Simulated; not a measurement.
# Bi on Au(111), bridge start, 2x2 cell: photoemission fingerprints, part 2 of 4

What would XPS and UPS show for Bi on Au(111), bridge start, 2x2 cell?

DFT, PBE, plane-wave PAW, scalar-relativistic; PAW set soft_1 (the session's first sound run).

So far, work function, upper face (eV): step 2 (the clean face) 5.26.

**3. Relaxation**

System of this step: BiAu16. The cell holds 17 atoms: 1 Bi and 16 Au. Cell: a = 5.883 Å, b = 5.883 Å, c = 24.355 Å, α = 90.0°, β = 90.0°, γ = 60.0°. It derives from Au. How the cell was made: adsorbate; added: Bi; site: bridge; coverage 0.25 monolayer; cell: 2x2; on one face. Regions: ad, 1 atom (1 Bi); L1, 4 atoms (4 Au); L2, 4 atoms (4 Au); L3, 4 atoms (4 Au); rest, 4 atoms (4 Au). Vacuum lies along c.

The cut or typed positions aren't at rest, and spectra shift with geometry, so the relaxation comes first. 8 atoms are held to stand for the bulk. A dipole correction cancels the field between unlike faces.

input.yaml reads:

```yaml
crystal:
  lattice:
    - [5.8831284195, 0.0, 0.0]
    - [2.9415642097, 5.094938665, 0.0]
    - [0.0, 0.0, 24.3553313595]
  atoms:
    - { symbol: Bi, position: [0.251273547, 0.0, 0.692059209] }
    - { symbol: Au, position: [0.0, 0.0, 0.603782849] }
    - { symbol: Au, position: [0.5, 0.0, 0.603782849] }
    - { symbol: Au, position: [0.0, 0.5, 0.603782849] }
    - { symbol: Au, position: [0.5, 0.5, 0.603782849] }
    - { symbol: Au, position: [0.833333333, 0.333333333, 0.50516883] }
    - { symbol: Au, position: [0.333333333, 0.333333333, 0.50516883] }
    - { symbol: Au, position: [0.833333333, 0.833333333, 0.50516883] }
    - { symbol: Au, position: [0.333333333, 0.833333333, 0.50516883] }
    - { symbol: Au, position: [0.166666667, 0.166666667, 0.40655481] }
    - { symbol: Au, position: [0.666666667, 0.166666667, 0.40655481] }
    - { symbol: Au, position: [0.166666667, 0.666666667, 0.40655481] }
    - { symbol: Au, position: [0.666666667, 0.666666667, 0.40655481] }
    - { symbol: Au, position: [0.0, 0.0, 0.307940791] }
    - { symbol: Au, position: [0.5, 0.0, 0.307940791] }
    - { symbol: Au, position: [0.0, 0.5, 0.307940791] }
    - { symbol: Au, position: [0.5, 0.5, 0.307940791] }
kpoints:
  mp_grid: { grid: [6, 6, 1] }
scf:
  occupations: { method: fermi_dirac, width: 0.05 }
  n_extra_bands: 14
hamiltonian:
  xc: pbe
  pseudopotentials: { kind: paw, paw: { folder: soft_1 } }
output:
  forces: true
  write_potential: true
  volumetric_format: []
efield:
  axis: 3
  dipole_correction: true
relax:
  f_tol: 0.03
  max_steps: 45
  constraints: [{ sites: [9, 10, 11, 12, 13, 14, 15, 16] }]
```

The run is started by

```console
$ dft run input.yaml --threads 8 --pin off --max-ram 40960MiB --backend cuda --events-out ev --progress --plain --runs-dir out
```

Numbers of over 12 decimals in the logs are rounded to 6 here.

Output:

```text
[...]
concurrent solve slots: 7 of 8 are kept, ahead of what memory takes: no pass of the eigensolver takes more rounds on 7
[...]
Crystal: 17 atoms, lattice volume = 730.031 Å³
Basis set: ecut = 420 eV, 14145 PW (Γ), exchange–correlation on 80×80×360 points (8 copies of the dense FFT grid, shifted against one another)
Bands: 174, of which v1, the nominal top of the filled ones, is band 160 counted from 1 (159 counted from 0)
Symmetry: 1 space group operations
[...]
k-points: 20 of 36 (time reversal used)
[...]
SCF iter   1: F=—  HF=-222819.734878 eV  |F-HF|=—  |Δ(HF+E_count)|=         —  Δρ=4.15e-2  dr2=1.61e1  ethr=3.10e-3  p=0.000 e·Å  D=1.33e-8 V/Å  ΔV_dip=-0.00 eV  dr2_dipole=9.95e-3  V_vac-E_F(+/−)=4.24/4.24 eV  ⟨swp⟩=6.0  Hψ=13416  notcnv=0  defer=7
[...]
SCF iter   2: F=—  HF=-222819.638143 eV  |F-HF|=—  |Δ(HF+E_count)|=   9.67e-2  Δρ=4.20e-2  dr2=1.24e1  ethr=3.10e-3  p=0.276 e·Å  D=6.84e-2 V/Å  ΔV_dip=-1.67 eV  dr2_dipole=8.60e-2  V_vac-E_F(+/−)=4.09/5.75 eV  ⟨swp⟩=3.0  Hψ=8941  notcnv=0  defer=83
[...]
SCF iter   7: F=-222815.732665 eV  HF=-222815.732670 eV  |F-HF|=4.93e-6  |Δ(HF+E_count)|=   9.03e-5  Δρ=4.04e-5  dr2=2.18e-5  ethr=7.05e-9  p=0.206 e·Å  D=5.09e-2 V/Å  ΔV_dip=-1.24 eV  dr2_dipole=1.61e-6  V_vac-E_F(+/−)=3.97/5.21 eV  ⟨swp⟩=11.2  Hψ=37178  notcnv=0
SCF 1 converged in 7 iterations: F = -222815.732665 eV  dr2 = 2.18e-5
[...]
relax step   1: F+E_penalty+E_count = -222815.73266491 eV  Δ(F+E_penalty+E_count) = +0.000e0 eV  max|allowed force component| = 1.243e0 eV/Å  Δτ_max = 0.0000 Å  (7 SCF iters, dr2 threshold 2.25e-5 eV, accepted)
[...]
SCF 2 converged in 5 iterations: F = -222815.774908 eV  dr2 = 1.88e-5
[...]
SCF 3 converged in 5 iterations: F = -222815.973884 eV  dr2 = 3.12e-6
[...]
SCF 4 converged in 6 iterations: F = -222816.033905 eV  dr2 = 4.51e-6
[...]
SCF 5 converged in 6 iterations: F = -222816.076023 eV  dr2 = 1.00e-6
[...]
SCF 6 converged in 5 iterations: F = -222816.105503 eV  dr2 = 6.38e-6
[...]
SCF 7 converged in 5 iterations: F = -222816.117041 eV  dr2 = 5.28e-6
[...]
SCF 8 converged in 5 iterations: F = -222816.117043 eV  dr2 = 3.40e-9
[...]
SCF 9 converged in 6 iterations: F = -222816.117486 eV  dr2 = 9.44e-8
[...]
SCF converged after 6 iterations
[...]
--- Relaxed structure (9 steps of the walk, 9 accepted, 0 SCFs on fresh bases) ---
  F+E_penalty+E_count = -222816.11748566 eV   max|allowed force component| = 9.405e-3 eV/Å
  atoms:
    - { symbol: Bi, position: [0.167010, 0.165991, 0.691358] }
    - { symbol: Au, position: [-0.00484705, -0.0087569, 0.604780] }
    - { symbol: Au, position: [0.513616, -0.00875638, 0.604781] }
    - { symbol: Au, position: [-0.00512481, 0.510262, 0.604560] }
    - { symbol: Au, position: [0.501408, 0.497199, 0.604139] }
    - { symbol: Au, position: [0.834231, 0.331783, 0.504399] }
    - { symbol: Au, position: [0.333995, 0.331783, 0.504399] }
    - { symbol: Au, position: [0.834041, 0.831926, 0.505458] }
    - { symbol: Au, position: [0.333961, 0.832086, 0.504442] }
    - { symbol: Au, position: [0.166666667, 0.166666667, 0.406555] }
    - { symbol: Au, position: [0.666667, 0.166666667, 0.406555] }
    - { symbol: Au, position: [0.166667, 0.666666667, 0.406555] }
    - { symbol: Au, position: [0.666667, 0.666666667, 0.406555] }
    - { symbol: Au, position: [0.0, 0.0, 0.307940791] }
    - { symbol: Au, position: [0.5, 0.0, 0.307940791] }
    - { symbol: Au, position: [2.7755575615628914e-17, 0.5, 0.307940791] }
    - { symbol: Au, position: [0.500000, 0.5, 0.307940791] }
```

Wall time 13 s (1 × NVIDIA GB200 with 8 threads of Arm Neoverse V2, shared host); peak memory 1.6 GiB; 38 s of CPU time.

The steps of the relaxation:

| step | energy less that of the first step (eV) | largest force component (eV/Å) |
| --- | --- | --- |
| 1 | 0.0000 | 1.2434 |
| 2 | -0.0422 | 1.7271 |
| 3 | -0.2412 | 0.3048 |
| 4 | -0.3012 | 0.1897 |
| 5 | -0.3434 | 0.1361 |
| 6 | -0.3728 | 0.1093 |
| 7 | -0.3844 | 0.0138 |
| 8 | -0.3844 | 0.0143 |
| 9 | -0.3848 | 0.0094 |

The atoms that moved most (Å):

| atom | dx | dy | dz | length |
| --- | --- | --- | --- | --- |
| Bi1 | -0.007 | 0.846 | -0.017 | 0.846 |
| Au3 | 0.054 | -0.045 | 0.024 | 0.074 |
| Au2 | -0.054 | -0.045 | 0.024 | 0.074 |
| Au4 | 0.000 | 0.052 | 0.019 | 0.056 |
| Au6 | 0.001 | -0.008 | -0.019 | 0.020 |
| Au7 | -0.001 | -0.008 | -0.019 | 0.020 |
| Au9 | 0.000 | -0.006 | -0.018 | 0.019 |
| Au5 | 0.000 | -0.014 | 0.009 | 0.017 |

Numbers from this step:

* free energy: -222816.1175 eV
* energy at zero smearing: -222816.0922 eV
* smearing term TS: 0.05065 eV
* Fermi energy: 5.389 eV
* symmetry operations: 1
* work function, upper face: 3.979 eV
* work function, lower face: 5.218 eV

The relaxation ends 23 meV an atom lower, with a largest force component of 0.0094 eV/Å on the free atoms. For the work function, upper face, step 2 gave 5.26 eV; this run, with 17 atoms, gives 3.98 eV (-24 %).

**4. Layer-resolved bands, DOS and potential**

The main run: bands along the zone's path, each state's share in the top and middle regions, the DOS and the planar potential. The cell holds 4 small cells, so the bands are unfolded.

input.yaml reads:

```yaml
crystal:
  lattice:
    - [5.8831284195, 0.0, 0.0]
    - [2.9415642097, 5.094938665, 0.0]
    - [0.0, 0.0, 24.3553313595]
  atoms:
    - { symbol: Bi, position: [0.1670100332, 0.1659905071, 0.6913579831] }
    - { symbol: Au, position: [-0.0048470463, -0.0087569047, 0.6047798782] }
    - { symbol: Au, position: [0.5136161245, -0.0087563789, 0.6047807229] }
    - { symbol: Au, position: [-0.0051248099, 0.5102622089, 0.6045604681] }
    - { symbol: Au, position: [0.5014078229, 0.4971989414, 0.6041393077] }
    - { symbol: Au, position: [0.8342308823, 0.331782864, 0.5043991807] }
    - { symbol: Au, position: [0.3339947417, 0.331782785, 0.5043992166] }
    - { symbol: Au, position: [0.8340412562, 0.8319261589, 0.5054576659] }
    - { symbol: Au, position: [0.3339613322, 0.8320863394, 0.5044421134] }
    - { symbol: Au, position: [0.166666667, 0.166666667, 0.40655481] }
    - { symbol: Au, position: [0.666666667, 0.166666667, 0.40655481] }
    - { symbol: Au, position: [0.166666667, 0.666666667, 0.40655481] }
    - { symbol: Au, position: [0.666666667, 0.666666667, 0.40655481] }
    - { symbol: Au, position: [0.0, 0.0, 0.307940791] }
    - { symbol: Au, position: [0.5, 0.0, 0.307940791] }
    - { symbol: Au, position: [0.0, 0.5, 0.307940791] }
    - { symbol: Au, position: [0.5, 0.5, 0.307940791] }
kpoints:
  mp_grid: { grid: [6, 6, 1] }
scf:
  occupations: { method: fermi_dirac, width: 0.05 }
  n_extra_bands: 20
hamiltonian:
  xc: pbe
  pseudopotentials: { kind: paw, paw: { folder: soft_1 } }
output:
  forces: true
  write_potential: true
  volumetric_format: []
  dos:
    projected:
      site_lists:
        adsorbate: [0]
        layer_1: [1, 2, 3, 4]
        layer_2: [5, 6, 7, 8]
        layer_3: [9, 10, 11, 12]
        other_layers: [13, 14, 15, 16]
    de: 0.05
    e_range: [-30, 12]
    method: { smearing: { sigma: 0.15, scheme: gaussian } }
  eigenstates:
    kpoints:
      - [0.33333333, -0.33333333, 0.0]
      - [0.25, -0.375, 0.0]
      - [0.16666667, -0.41666667, 0.0]
      - [0.08333333, -0.45833333, 0.0]
      - [0.0, 0.5, 0.0]
      - [-0.08333333, 0.45833333, 0.0]
      # [... 29 more points ...]
      - [0.25, 0.5, 0.0]
      - [0.29166667, -0.41666667, 0.0]
    e_range: [-8.0, 4.0]
    unfold:
      supercell_matrix: [[2, 0, 0], [0, 2, 0], [0, 0, 1]]
      layers:
        axis: 3
        edges: [0.143706, 0.431026, 0.431126, 0.569023, 0.569123, 0.855591]
efield:
  axis: 3
  dipole_correction: true
```

Output:

```text
Warning: the atoms were moved onto the symmetric positions of the space group found under crystal.symmetry.tolerance 1.0e-5 (fractional; no operation is sought that the atoms, as they stand in a round, miss by more than twice it, and no atom is moved by as much as it), and the run uses the moved positions. Before a round's move an operation carried an atom to 5.22e-5 Å from where it should land, the largest such dist [...]
[...]
SCF 1 converged in 10 iterations: F = -222816.117486 eV  dr2 = 4.58e-8
[...]
SCF converged after 10 iterations
[...]
```

Run time: 5.6 s. Hardware: 1 × NVIDIA GB200 with 8 threads; peak memory 3.4 GiB; 25 s of CPU time.

Numbers from this step:

```
Fermi energy                                   : 5.388 eV
symmetry operations                            : 2
share of occupied states in no projected shell : 0.0119 of the occupied states in the window
DOS at the Fermi level                         : 6.085 states/eV/cell
```

A(k,E), total over k along the path and E. Zero: Fermi level.

Values in eV⁻¹, 12 rows by 16 columns, each cell a mean:
```
2.7 0.8 0.6 0.4 0.6 0.3 0.2 0.3 0.4 0.5 0.2 0.9 0.9 0.8 1.7 2.7
0.9 0.8 0.6 0.5 0.4 0.4 0.3 0.3 0.5 0.3 0.6 0.6 0.8 1.7 2.1 1.2
0.4 1.1 0.6 0.5 0.6 0.6 0.3 0.4 0.6 0.5 0.5 0.7 2.1 2.2 0.9 0.3
0.3 1.1 0.8 0.7 0.6 0.6 0.8 0.8 0.4 0.7 0.5 0.8 1.4 0.9 0.3 0.3
0.2 0.4 1.7 0.7 0.6 0.9 0.7 0.8 0.9 0.5 0.8 1.3 1.0 0.4 0.3 0.2
2.4 2.4 2.9 2.8 2.0 2.1 2.8 2.4 2.1 2.1 2.8 5.7 5.6 4.3 2.8 2.4
3.7 3.6 3.5 4.9 4.7 5.1 5.6 5.5 4.6 5.1 6.6 3.8 2.9 4.0 4.3 3.8
4.5 4.5 4.2 4.5 6.7 6.2 4.8 5.3 7.1 6.8 4.5 3.4 3.1 3.2 4.1 4.5
5.8 5.4 5.6 5.6 5.7 6.2 7.0 6.7 5.7 4.6 3.7 3.0 3.0 3.1 4.1 5.6
4.5 4.7 4.3 3.8 2.0 0.5 0.3 0.4 0.8 2.7 3.2 2.9 2.6 3.4 4.8 4.6
0.3 0.4 1.1 1.5 1.5 2.0 1.8 1.9 2.0 1.6 2.2 3.2 3.6 2.7 1.0 0.3
0.1 0.1 0.1 0.6 1.0 1.0 1.2 1.1 1.0 1.0 0.4 0.2 0.2 0.1 0.1 0.1
```
Columns: k along the path (Å⁻¹) from 0 to 3.37; rows upwards: E (eV) from -7.7 to 3.39.

A(k,E), top over k along the path and E. Zero: Fermi level.

Ten even steps from '_' (0.01 eV⁻¹) to '@' (2.54 eV⁻¹), each cell a mean:
```
..::..____________....____________________..............::..
--....____........____________..__..________________..::..--
________________________________________..________..::....__
::::..______..______________________..______....::::....::::
____..____________________________________....::::::..______
__......________________________________..__..::....::::..__
..........__..____________________________..........______..
______--..______....__________........__......::::....______
________::..______......____....________......______________
________..::....______..::::________....__::::::..__________
......::::--::..........::....::::......++##******==::::....
----::..::--++==----====++++==------==####==----======------
==============**++++##******##**++**##++==::::::--==++----==
::::--------==++%%##----------++%%##++**==========----++--::
%%######++======++##@@@@@@@@@@@@****##++----::::--====++##%%
####****%%%%##******++******++++**++==----------------==####
====++++++++++==--..__________..::::::::::::....::::--++++==
::::::::::::::::..________________..::::::..::::::--==--::::
______..........::::__________..::::::::====++++++--::..____
______________......--::..::--::..................__________
__________________..__..::..__....__________________________
____________________..........______________________________
```
Columns: k along the path (Å⁻¹) from 0 to 3.37; rows upwards: E (eV) from -7.7 to 3.39.

A(k,E), middle over k along the path and E. Zero: Fermi level.

Values in eV⁻¹, 12 rows by 16 columns, each cell a mean:
```
0.89 0.21 0.16 0.08 0.13 0.03 0.01 0.01 0.05 0.11 0.05 0.32 0.26 0.24 0.40 0.83
0.27 0.19 0.15 0.11 0.09 0.07 0.02 0.03 0.12 0.07 0.16 0.16 0.24 0.40 0.72 0.42
0.10 0.28 0.15 0.14 0.13 0.14 0.06 0.10 0.14 0.10 0.13 0.15 0.58 0.71 0.26 0.04
0.03 0.28 0.19 0.17 0.16 0.12 0.18 0.16 0.09 0.20 0.15 0.18 0.38 0.22 0.04 0.03
0.04 0.09 0.38 0.18 0.16 0.22 0.12 0.17 0.23 0.13 0.20 0.33 0.27 0.09 0.06 0.04
0.78 0.78 0.89 0.71 0.56 0.58 0.67 0.61 0.58 0.59 0.69 1.55 1.55 1.22 0.84 0.77
1.04 1.01 0.97 1.32 1.15 1.30 1.64 1.53 1.15 1.28 1.77 1.00 0.75 1.02 1.16 1.06
0.89 0.92 1.01 1.26 1.84 1.56 1.01 1.18 1.86 1.80 1.18 0.97 0.88 0.90 0.95 0.88
1.48 1.42 1.35 1.32 1.77 2.23 2.55 2.46 1.97 1.42 1.19 1.04 1.05 1.07 1.16 1.43
1.99 1.97 1.71 1.40 0.60 0.13 0.09 0.10 0.22 0.86 0.94 0.67 0.52 0.79 1.69 2.02
0.11 0.17 0.56 0.60 0.46 0.50 0.42 0.45 0.52 0.51 0.91 1.32 1.45 1.22 0.45 0.11
0.03 0.03 0.04 0.30 0.40 0.30 0.36 0.34 0.29 0.52 0.21 0.06 0.06 0.05 0.03 0.03
```
Columns: k along the path (Å⁻¹) from 0 to 3.37; rows upwards: E (eV) from -7.7 to 3.39.

A(k,E), bottom over k along the path and E. Zero: Fermi level.

Ten even steps from '0' (0.01 eV⁻¹) to '9' (4.96 eV⁻¹), each cell a mean:
```
220000000000000000000011100122
210000000000000000000000001113
010000000000000000000010011210
001000000000000000000001222100
001000000000000000000002210000
000000000010000000000001100000
000100000001110000000010000000
000010000000000000000100000000
000011000010000000000110000000
000012110001110001111333310000
444334423334444333237766775544
222223564444444333576433344322
444433345555555565552222224434
555433456533333457643333222355
444455456899999986443222234444
333445544456765443332333322233
665544443100000122211111123566
333332231000000002333222333333
000121102200000121123333333100
000000010022222101112222210000
000000000100100110100000000000
000000000011111001000000000000
```
Columns: k along the path (Å⁻¹) from 0 to 3.37; rows upwards: E (eV) from -7.7 to 3.39.

Peaks of A(k,E) at the labelled points: for each region the eleven nearest the zero at most, each over 6 % of that point's highest, less those above the energy where the solved bands run out; weight and spread sum the levels within three half widths or 0.3 eV, so near peaks share levels. Peaks of the spectral function, the first 40 of 128 rows:

| point | weight on | E (eV) | A (1/eV) | weight near the peak | rms spread of levels (eV) |
| --- | --- | --- | --- | --- | --- |
| K | total | -4.18 | 9.328 | 3.704 | 0.114 |
| K | total | -3.64 | 8.933 | 2.154 | 0.045 |
| K | total | -3.12 | 7.494 | 3.054 | 0.126 |
| K | total | -2.9 | 5.938 | 3.663 | 0.189 |
| K | total | -2.62 | 3.71 | 1.776 | 0.139 |
| K | total | -2.08 | 9.965 | 3.23 | 0.077 |
| K | total | 0.3 | 0.755 | 0.26 | 0.109 |
| K | total | 1.56 | 1.057 | 0.403 | 0.121 |
| K | total | 1.8 | 0.9 | 0.403 | 0.121 |
| K | total | 2.76 | 7.882 | 2.919 | 0.091 |
| K | total | 3.24 | 3.799 | 0.864 | 0 |
| K | top | -3.12 | 1.586 | 0.589 | 0.121 |
| K | top | -2.96 | 1.089 | 0.61 | 0.148 |
| K | top | -2.62 | 1.73 | 0.484 | 0.084 |
| K | top | -2.32 | 0.817 | 0.421 | 0.143 |
| K | top | -2.1 | 1.027 | 0.386 | 0.11 |
| K | top | 0.08 | 0.44 | 0.249 | 0.108 |
| K | top | 0.3 | 0.702 | 0.249 | 0.108 |
| K | top | 1.56 | 0.952 | 0.363 | 0.119 |
| K | top | 1.8 | 0.678 | 0.363 | 0.119 |
| K | top | 2.76 | 1.692 | 0.562 | 0.077 |
| K | top | 3.24 | 0.89 | 0.207 | 0 |
| K | middle | -5.42 | 4.92 | 1.562 | 0.057 |
| K | middle | -4.96 | 3.067 | 1.35 | 0.102 |
| K | middle | -4.78 | 3.145 | 1.352 | 0.103 |
| K | middle | -4.18 | 1.573 | 0.663 | 0.114 |
| K | middle | -4.02 | 1.349 | 0.649 | 0.105 |
| K | middle | -3.12 | 3.548 | 1.115 | 0.093 |
| K | middle | -2.62 | 1.024 | 0.289 | 0.125 |
| K | middle | -2.08 | 3.418 | 1.018 | 0.062 |
| K | middle | 2.78 | 3.703 | 1.198 | 0.076 |
| K | middle | 3.24 | 0.376 | 0.059 | 0 |
| K | bottom | -5.42 | 3.349 | 1.096 | 0.071 |
| K | bottom | -4.94 | 4.244 | 2.006 | 0.109 |
| K | bottom | -4.76 | 4.568 | 2.002 | 0.115 |
| K | bottom | -4.2 | 2.511 | 0.929 | 0.113 |
| K | bottom | -3.64 | 8.089 | 1.982 | 0.009 |
| K | bottom | -3.14 | 2.366 | 1.349 | 0.117 |
| K | bottom | -2.9 | 3.844 | 1.442 | 0.14 |
| K | bottom | -2.1 | 5.546 | 1.825 | 0.068 |

The DOS has structure finer than the step of the table below, so its rows give means over 1 eV, whole bins alone (the curve runs from -24.6 to 4.47 eV). Peaks (eV: height): total -22.6: 35.0, -4.1: 50.5, -2.7: 43.3, -2.0: 46.4; Au 5d -4.1: 47.6, -2.7: 40.7, -2.0: 44.7; Au 6s -6.1: 5.60, 1.5: 3.56, 2.5: 3.36, 3.8: 3.38; Bi 6p -1.1: 1.13, -0.3: 2.73, 0.8: 1.44, 1.5: 1.04; Au 6p* 0.7: 1.80, 1.5: 2.87, 2.5: 2.93, 3.9: 4.78.

* holds the states left over by the projection beside any projected weight of its own. DOS against E, zero at the Fermi level; means over each step; values in states/eV/cell:

| E (eV) | total | Au 5d | Au 6s | Bi 6p | Au 6p* | Bi 6s | Bi 5d |
| --- | --- | --- | --- | --- | --- | --- | --- |
| -24 | 0 | 0 | 0 | 0 | 0 | 0 | 0 |
| -23 | 8.85 | 0.00999 | 0.00498 | 7.4e-5 | 3.4e-4 | 3.7e-5 | 8.84 |
| -22 | 1.15 | 0.00118 | 5.3e-4 | 9.4e-6 | 3.8e-5 | 0 | 1.14 |
| -21 | 0 | 0 | 0 | 0 | 0 | 0 | 0 |
| -20 | 0 | 0 | 0 | 0 | 0 | 0 | 0 |
| -19 | 0 | 0 | 0 | 0 | 0 | 0 | 0 |
| -18 | 0 | 0 | 0 | 0 | 0 | 0 | 0 |
| -17 | 0 | 0 | 0 | 0 | 0 | 0 | 0 |
| -16 | 0 | 0 | 0 | 0 | 0 | 0 | 0 |
| -15 | 0 | 0 | 0 | 0 | 0 | 0 | 0 |
| -14 | 0 | 0 | 0 | 0 | 0 | 0 | 0 |
| -13 | 0 | 0 | 0 | 0 | 0 | 0 | 0 |
| -12 | 0 | 0 | 0 | 0 | 0 | 0 | 0 |
| -11 | 2.00 | 0.119 | 0.220 | 0.0148 | 0.00846 | 1.64 | 6.5e-4 |
| -10 | 6.9e-4 | 0 | 6.9e-5 | 5.0e-6 | 0 | 5.7e-4 | 0 |
| -9 | 0.299 | 0.00193 | 0.289 | 4.0e-4 | 0.00247 | 0.00553 | 0 |
| -8 | 1.32 | 0.0545 | 1.22 | 0.00385 | 0.0158 | 0.0179 | 7.2e-5 |
| -7 | 4.27 | 1.22 | 2.92 | 0.0304 | 0.0551 | 0.0486 | 6.5e-4 |
| -6 | 22.0 | 17.3 | 4.32 | 0.104 | 0.154 | 0.0499 | 0.00246 |
| -5 | 28.2 | 26.4 | 1.31 | 0.167 | 0.290 | 0.0471 | 0.00295 |
| -4 | 42.6 | 39.9 | 1.61 | 0.489 | 0.514 | 0.0698 | 0.00470 |
| -3 | 37.7 | 35.5 | 1.22 | 0.474 | 0.435 | 0.0374 | 0.00193 |
| -2 | 32.4 | 30.8 | 1.05 | 0.331 | 0.230 | 0.0126 | 5.1e-4 |
| -1 | 6.10 | 3.32 | 1.78 | 0.677 | 0.323 | 0.00308 | 1.1e-4 |
| 0 | 6.74 | 2.07 | 2.40 | 1.34 | 0.934 | 0.00237 | 1.5e-4 |
| 1 | 6.04 | 1.06 | 2.45 | 0.929 | 1.59 | 0.00651 | 3.9e-4 |
| 2 | 5.57 | 0.646 | 2.40 | 0.516 | 2.00 | 0.00897 | 5.4e-4 |
| 3 | 5.67 | 0.439 | 2.75 | 0.405 | 2.06 | 0.0186 | 7.1e-4 |

(Part 2 of 4 ends here.)

[Logs are printed without paths, hosts, clocks, repeated set-up lines and the standing remarks that a program may print on its own settings, such as how far it seeks lower states.]

[Hosts, paths, dates, database ids (printed as entryN), source tags and the programs' standing remarks are cut or masked in the printed files.]

[Maps of the electrostatic potential energy from the program leave out the sawtooth potential of an applied field or a dipole correction, so their vacuum need not be flat; work functions include it.]
